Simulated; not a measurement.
# Relaxation energies, level shift and residence time of an excess hole in a model of glassy 72SiO₂–20Al₂O₃–4ZnO–4BaO

Ultraviolet light and ionising radiation create holes in aluminosilicate glass. Where a hole stays long enough, it can colour the glass or store charge. This calculation follows one hole in an 83-atom periodic model: how much energy the atoms gain and spend by relaxing around it, how far its level moves, whether two eigenvalues can replace a difference of total energies, and how long the hole would stay. The first attempt at the residence time contains an error, which is found and corrected further on.

## Two structures, two charges

Let R₀ be the relaxed structure of the neutral cell and R_q that of the cell with the hole. Four total energies define two relaxation energies:

λ_q = E_q(R₀) − E_q(R_q)

λ₀ = E₀(R_q) − E₀(R₀)

The first is the energy the charged cell gains by relaxing, the second the strain left in the network if the hole is then filled. Equal parabolas for the two charge states would make them equal.

The vertical level, minus the energy needed to remove an electron at fixed atoms, is

V(R) = E₀(R) − E_q(R)

Release returns the hole to the frontier level of the unrelaxed network. If this costs λ_q and there is no further barrier, the residence time is

τ = ν⁻¹ exp(λ_q/k_BT)

| quantity | symbol | value | unit | origin |
| --- | --- | --- | --- | --- |
| energy of the neutral cell on its own structure R₀, less −56257 eV | E_0(R_0) | −0.35666 | eV | computed [1] |
| energy of the charged cell on R₀ (first step of its relaxation), same zero | E_q(R_0) | −3.84616 | eV | computed [1] |
| energy of the charged cell on its relaxed structure R_q | E_q(R_q) | −4.02305 | eV | computed [1] |
| energy of the neutral cell on R_q | E_0(R_q) | −0.053292 | eV | computed [1] |
| highest filled level of the neutral cell on R₀, on the runs' scale (zero at the mean electrostatic potential) | ε_0(R_0) | 3.7813 | eV | computed [1] |
| highest filled level of the neutral cell on R_q | ε_0(R_q) | 4.6700 | eV | computed [1] |
| the same level in the charged cell on R_q (now empty in one spin) | ε_q(R_q) | 3.5966 | eV | computed [1] |
| distance from the highest filled to the lowest empty level of the neutral cell on R₀, zone centre (either may be an isolated state) | E_g | 4.06 | eV | computed [1] |
| temperature | T | 300 | K | chosen condition |
| attempt frequency | ν | 1.00×10¹³ | 1/s | assumed, of the order of a lattice vibration |
| unscreened image energy of a unit point charge in this cell, αe²/(8πε₀V^(1/3)) | u | 2.00 | eV | from the cell, by an Ewald sum |

[1] Computed: unnamed code, Kohn-Sham DFT, PBE, PAW, plane waves.

Constants: k_B = 8.6173×10⁻⁵ eV/K.

All total energies share one zero, which cancels in the differences.

## First attempt at the residence time

Relaxation lifts the highest filled level of the neutral cell into the gap:

Δε = ε₀(R_q) − ε₀(R₀) = 4.6700 − 3.7813 = 0.889 eV

A hole gains energy when its level rises, so the trapping energy is read from this rise:

λ_q = Δε = 0.889 eV

τ = exp[0.889/(8.6173×10⁻⁵ × 300)]/(1.00×10¹³ s⁻¹) = 86 s

## The total energy disagrees

The energy gained by trapping cannot exceed the fall in the charged cell's total energy during its relaxation. That fall is

λ_q = −3.84616 − (−4.02305) = 0.177 eV

The value taken from the level is too large by 0.712 eV. To trace the excess, the strain energy and the two vertical levels are needed:

λ₀ = −0.053292 − (−0.35666) = 0.303 eV

V(R₀) = −0.35666 − (−3.84616) = 3.4895 eV

V(R_q) = −0.053292 − (−4.02305) = 3.9698 eV

Subtracting the definitions of V on the two structures gives an identity:

V(R_q) − V(R₀) = λ_q + λ₀ = 0.177 + 0.303 = 0.480 eV

A level's move thus includes the strain of the network, which is no gain for the hole. This accounts for 0.303 eV of the excess. The other 0.409 eV arises because the neutral cell's eigenvalue is not the vertical level, and its distance from that level grows between R₀ and R_q.

With the correct λ_q,

τ = exp[0.177/(8.6173×10⁻⁵ × 300)]/(1.00×10¹³ s⁻¹) = 9.4×10⁻¹¹ s

## The vertical level from eigenvalues

Janak's theorem, ∂E/∂f = ε, gives the vertical level as an integral over the occupation f of the trapped state:

V = ∫₀¹ ε(f) df

If ε is linear in f, the integral is the mean of its end values, the Slater–Janak midpoint:

V_SJ = [ε₀(R_q) + ε_q(R_q)]/2 = (4.6700 + 3.5966)/2 = 4.1333 eV

The difference of the end values is the curvature of the energy with electron number:

U = 4.6700 − 3.5966 = 1.07 eV

It combines the self-interaction of the localised state with the interaction with periodic images and background. Its positive sign means that self-interaction prevails.

On the unrelaxed structure the eigenvalue already lies above the vertical level:

δ(R₀) = 3.7813 − 3.4895 = 0.29 eV

This fits a frontier state that is partly localised before any atom moves. The full calculation shows the hole there shared unevenly among many oxygens. The spin moments show where the hole sits after relaxation.

Atoms with the largest spin moments in the charged, relaxed cell (moments in spheres about the atoms) (computed: unnamed code, Kohn-Sham DFT, PBE, PAW, plane waves):

| atom | moment (μB) | share of the summed magnitudes |
| --- | --- | --- |
| O | 0.24 | 0.30 |
| O | 0.12 | 0.14 |
| O | 0.082 | 0.10 |

The hole is centred on oxygen, but its leading atom carries only 0.30 of the summed moments.

| step | symbol | value | unit |
| --- | --- | --- | --- |
| relaxation energy of the charged cell | λ_q | 0.177 | eV |
| strain energy of the neutral network on R_q | λ_0 | 0.303 | eV |
| vertical level on R₀ from total energies | V(R_0) | 3.4895 | eV |
| vertical level on R_q from total energies | V(R_q) | 3.9698 | eV |
| move of the neutral cell's eigenvalue into the gap | Δε | 0.889 | eV |
| sum of the relaxation energies | λ_q+λ_0 | 0.480 | eV |
| Slater–Janak estimate of the vertical level on R_q | V_SJ | 4.1333 | eV |
| curvature, the eigenvalue when filled less when empty | U | 1.07 | eV |
| eigenvalue on R₀ against the vertical level there | δ(R_0) | 0.29 | eV |
| residence time | τ | 9.4×10⁻¹¹ | s |

| quantity | model | reference value | unit | model less reference |
| --- | --- | --- | --- | --- |
| vertical level on R_q: midpoint of two eigenvalues against the difference of total energies | 4.1333 | 3.9698 (a) | eV | +0.16 |
| the neutral cell's eigenvalue alone against the same difference | 4.6700 | 3.9698 (a) | eV | +0.700 |
| relaxation energy of the charged cell against the strain energy of the neutral one (equal for equal parabolas) | 0.177 | 0.303 (a) | eV | −0.126 (−42 %) |

(a) Full calculation, as in [1].

## What the comparison shows

The reference for the vertical level is a difference of PBE total energies in the same cell, not a measurement. The midpoint lies 0.16 eV above it. This is much better than the neutral eigenvalue alone, but it is not a substitute for the total energies where a tenth of an electronvolt matters. The sign shows that ε(f), averaged over the filling, lies below the straight line between its ends. A change in the orbital's shape or site during filling would do this; that cause is conjectured. Image interactions enter both sides alike and do not explain the miss.

The relaxation energies differ by 0.126 eV, so the picture of equal parabolas fails. Either the curvatures differ, or the hole on R₀ occupies a more extended state, below the trapped state's own parabola. The full calculation shows that the hole does contract: its largest spin moment is about 0.11 μB on R₀ and 0.24 μB on R_q. The eigenvalues agree, as their excess over the vertical level grows from 0.29 eV on R₀ to 0.700 eV on R_q. This supports a part for the second cause, but does not exclude unequal curvatures.

PBE tends to spread holes over too many atoms and to understate both relaxation energies. The hole beside aluminium in quartz is a well-known example: it sits on one oxygen in experiment, but semilocal functionals share it among several. The computed gap of 4.06 eV is also expected to be too small. Finally, one small model contains one particular trap; another sample of the glass would give others.

## The input that limits the answer

In this cell, without finite-size corrections, the vertical level moves up by 0.480 eV and the hole stays for about a tenth of a nanosecond. The time is limited by λ_q, which stands in an exponent: at 300 K, each 0.06 eV changes τ by about a factor of ten. The assumed attempt frequency enters only as 1/ν.

The largest doubt in λ_q is the size of the cell. Let κ∞ and κ_s be the electronic and static dielectric constants, which were not computed for this model. For an oxide glass of this kind, rough values are a little above 2 and about 6.

- If the hole is already localised on R₀, λ_q lacks u(1/κ∞ − 1/κ_s), roughly 0.5 eV. The residence time would then be longer by about eight powers of ten.
- If the hole is spread over the cell on R₀, λ_q is too large by about u/κ_s, roughly 0.3 eV. That exceeds λ_q itself, and at this level of theory the trap would not bind.

The spin moments on R₀ place this model between the two cases: the hole is shared by many oxygens, but not evenly by all.

The strain energy λ₀ lacks the first term in both cases, because the neutral cell on R_q keeps the ionic polarisation left by the hole. The level's move would therefore grow by roughly 1 eV in the first case and 0.2 eV in the second.

An additional barrier, or a mobility edge beyond the small cell's frontier level, would lengthen the stay, as would the relaxation energy that PBE misses. The size correction can act either way, so the computed time is not a firm lower bound, and these data do not settle whether the real glass holds the hole briefly or for long.

Wall times in the study that this comes from, which may hold more runs than are used here (BaAl10ZnSi18O53, 83 atoms, k-mesh 1×1×1, cutoff 420 eV), all on 4 threads of AMD EPYC 7R32 (Zen 2), shared host:

| run | level | charge | runs | wall time |
| --- | --- | --- | --- | --- |
| relaxation of atoms | PBE | 0 | 1 | 83 s |
| SCF and DOS | PBE | 0 | 2 | 13 to 14 s each |
| relaxation of atoms | PBE, spin-polarised | -1 | 1 | 90 s |
| SCF and DOS | PBE, spin-polarised | +1 | 2 | 35 to 51 s each |
| relaxation of atoms | PBE, spin-polarised | +1 | 1 | 2.6 min |
